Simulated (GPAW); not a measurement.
## AlN (honeycomb monolayer): G0W0 on several meshes in GPAW

Wanted: mesh dependence and cost of G0W0 for AlN (honeycomb monolayer).

Main program and level: GPAW 26.7.0; LDA and many-body steps on it, plane waves.

Most raw output is cut from this account.

### 1. The structure

The cell holds 2 atoms: 1 Al and 1 N. Cell: a = 3.092 Å, b = 3.092 Å, c = 11.400 Å, α = 90.0°, β = 90.0°, γ = 120.0°. Vacuum lies along c.

Structure file:

```
Al N
1.0
     3.09182    0.00000    0.00000
    -1.54591    2.67759    0.00000
     0.00000    0.00000   11.40000
Al N
1 1
Direct
  0.33333 0.66667 0.50000
  0.66667 0.33333 0.50000
```

The structure was relaxed with LDA. The runs that relaxed it are not among those shown.

### 2. Empty states on the mesh, 12×12×1 mesh, 224 bands

This step: GPAW 26.7.0; DFT, LDA, plane waves, PAW.

The sums over transitions need many empty states on a uniform mesh; this step solves for them.

The input, run.py:

```python
import json
import numpy as np
from gpaw.mpi import world
from gpaw import GPAW

calc = GPAW('gs.gpw').fixed_density(kpts={'size': (12, 12, 1), 'gamma': True},
    nbands=261,
    convergence={'bands': 224},
    txt='nscf.txt')
calc.write('full.gpw', mode='all')
res = {}
kpts = calc.get_ibz_k_points()
res['kpts'] = kpts
res['eigenvalues'] = [calc.get_eigenvalues(kpt=k) for k in range(len(kpts))]
res['n_electrons'] = calc.get_number_of_electrons()

if world.rank == 0:
    with open('result.json', 'w') as f:
        json.dump(res, f, default=lambda x: x.tolist())
```

Run with:

```bash
mpirun -n 4 gpaw python run.py
```

Wall time 2.5 min (4 MPI ranks of Arm Neoverse V2, shared host); peak memory 1.1 GiB.

This step gave:

| Property | Result |
| --- | --- |
| gap | 3.003 eV |
| k of the valence top | 0.3333, 0.3333, 0 |
| k of the conduction bottom | 0, 0, 0 |
| least direct gap | 3.697 eV |
| k points computed | 19 |
| lowest point of the top converged band, above the valence top | 96.0812 eV |

On this mesh the gap is 3.003 eV.

### 3. 12×12×1

G0W0 replaces the xc potential by the self-energy, built once from these orbitals. Only a window of levels is corrected, while the sums run over the empty bands that the input names.

This step: G0W0 on LDA, plane waves, PAW.

The input, run.py:

```python
import json
import numpy as np
from gpaw.mpi import world
from gpaw.response.g0w0 import G0W0

gw = G0W0('full.gpw',
    filename='gw',
    kpts=[0, 9],
    bands=(2, 6),
    ecut=60,
    nbands=99,
    truncation='2D',
    integrate_gamma='sphere',
    q0_correction=True,
    frequencies={'type': 'nonlinear', 'domega0': 0.15, 'omega2': 15.0},
    eta=0.1,
    nblocksmax=True)
gw.calculate()
res = {mode: {k: v for k, v in r.items() if k != 'sigma_eskwn'}
       for mode, r in gw.all_results.items()}

if world.rank == 0:
    with open('result.json', 'w') as f:
        json.dump(res, f, default=lambda x: x.tolist())
```

Run with:

```bash
mpirun -n 4 gpaw python run.py
```

The job ended after 2.2 min (4 MPI ranks; peak memory 1.7 GiB; 8.7 min of CPU time).

Numbers from this step:

```yaml
g0w0_gap_on_the_points_computed: 5.374 eV
least_direct_g0w0_gap_on_the_computed_points: 5.896 eV
z_at_the_valence_top: 0.7789
z_at_the_conduction_bottom: 0.8572
starting_gap_on_the_mesh: 3.003 eV
k_of_the_valence_top: 0.3333, 0.3333, 0
k_of_the_conduction_bottom: 0, 0, 0
```

The gap on the mesh goes from 3.00 eV to 5.37 eV, a correction of +2.37 eV.

### 4. Empty states on the mesh, 9×9×1 mesh, 109 bands

This step: DFT, LDA, plane waves, PAW.

The input, run.py:

```python
import json
import numpy as np
from gpaw.mpi import world
from gpaw import GPAW

calc = GPAW('gs.gpw').fixed_density(kpts={'size': (9, 9, 1), 'gamma': True},
    nbands=127,
    convergence={'bands': 109},
    txt='nscf.txt')
calc.write('full.gpw', mode='all')
res = {}
kpts = calc.get_ibz_k_points()
res['kpts'] = kpts
res['eigenvalues'] = [calc.get_eigenvalues(kpt=k) for k in range(len(kpts))]
res['n_electrons'] = calc.get_number_of_electrons()

if world.rank == 0:
    with open('result.json', 'w') as f:
        json.dump(res, f, default=lambda x: x.tolist())
```

Run with:

```bash
mpirun -n 4 gpaw python run.py
```

Run time: 29 s. Hardware: 4 MPI ranks; peak memory 0.84 GiB.

This step gave:

```
gap                                                           : 3.003 eV
k of the valence top                                          : 0.3333, 0.3333, 0
k of the conduction bottom                                    : 0, 0, 0
least direct gap                                              : 3.697 eV
k points computed                                             : 12
lowest point of the top converged band, above the valence top : 60.4331 eV
```

On this mesh the gap is 3.003 eV.

### 5. 9×9×1

This step: G0W0 on LDA, plane waves, PAW.

The input, run.py:

```python
import json
import numpy as np
from gpaw.mpi import world
from gpaw.response.g0w0 import G0W0

gw = G0W0('full.gpw',
    filename='gw',
    kpts=[0, 6],
    bands=(2, 6),
    ecut=60,
    nbands=99,
    truncation='2D',
    integrate_gamma='sphere',
    q0_correction=True,
    frequencies={'type': 'nonlinear', 'domega0': 0.15, 'omega2': 15.0},
    eta=0.1,
    nblocksmax=True)
gw.calculate()
res = {mode: {k: v for k, v in r.items() if k != 'sigma_eskwn'}
       for mode, r in gw.all_results.items()}

if world.rank == 0:
    with open('result.json', 'w') as f:
        json.dump(res, f, default=lambda x: x.tolist())
```

Run with:

```bash
mpirun -n 4 gpaw python run.py
```

Wall time 50 s (4 MPI ranks); peak memory 1.1 GiB; 3.3 min of CPU time.

Numbers from this step:

* G0W0 gap on the points computed: 5.411 eV
* least direct G0W0 gap on the computed points: 5.935 eV
* Z at the valence top: 0.7845
* Z at the conduction bottom: 0.8596
* starting gap on the mesh: 3.003 eV
* k of the valence top: 0.3333, 0.3333, 0
* k of the conduction bottom: 0, 0, 0

Against G0W0 in GPAW (12×12×1 mesh, 99 bands, screening to 60 eV, full frequency, Hilbert transform), the gap moves by +0.038 eV.

### 6. The runs together

Times are wall times on 4 MPI ranks of Arm Neoverse V2, shared host, good to a factor of about two.

```tsv
run	mesh	bands	screening cutoff (eV)	DFT gap (eV)	gap on the mesh (eV)	direct (eV)	time
12×12×1	12×12×1	99	60	3.003	5.374	5.896	2.2 min
9×9×1	9×9×1	99	60	3.003	5.411	5.935	50 s
```

### 7. What came out

| Item | Value |
| --- | --- |
| 12×12×1 | 5.374 eV |
| 9×9×1 | 5.411 eV |
| known limits | not at the basis limit |

In words: 9×9×1: +0.038 eV against 12×12×1. Bands and cutoff are finite, so the gap is not at the basis limit. The miss can reach some tenths of an eV and take either sign; the mesh is an error of its own. These stock PAW sets were not made for GW. In the G0W0 runs levels were corrected at 2 k points alone, so a gap called «on the mesh» is the least over those, and an edge elsewhere would be missed.

[Paths, hosts, dates, memory and timing lines, banners, echoed tables and standing remarks are left out of the program output.]

[Logs are printed without paths, hosts, clocks, repeated set-up lines and the standing remarks that a program may print on its own settings, such as how far it seeks lower states.]

[Runs of the session that timed out or met a known fault of the program may be left out.]

[Hosts, paths, dates, database ids (printed as entryN), source tags and the programs' standing remarks are cut or masked in the printed files.]
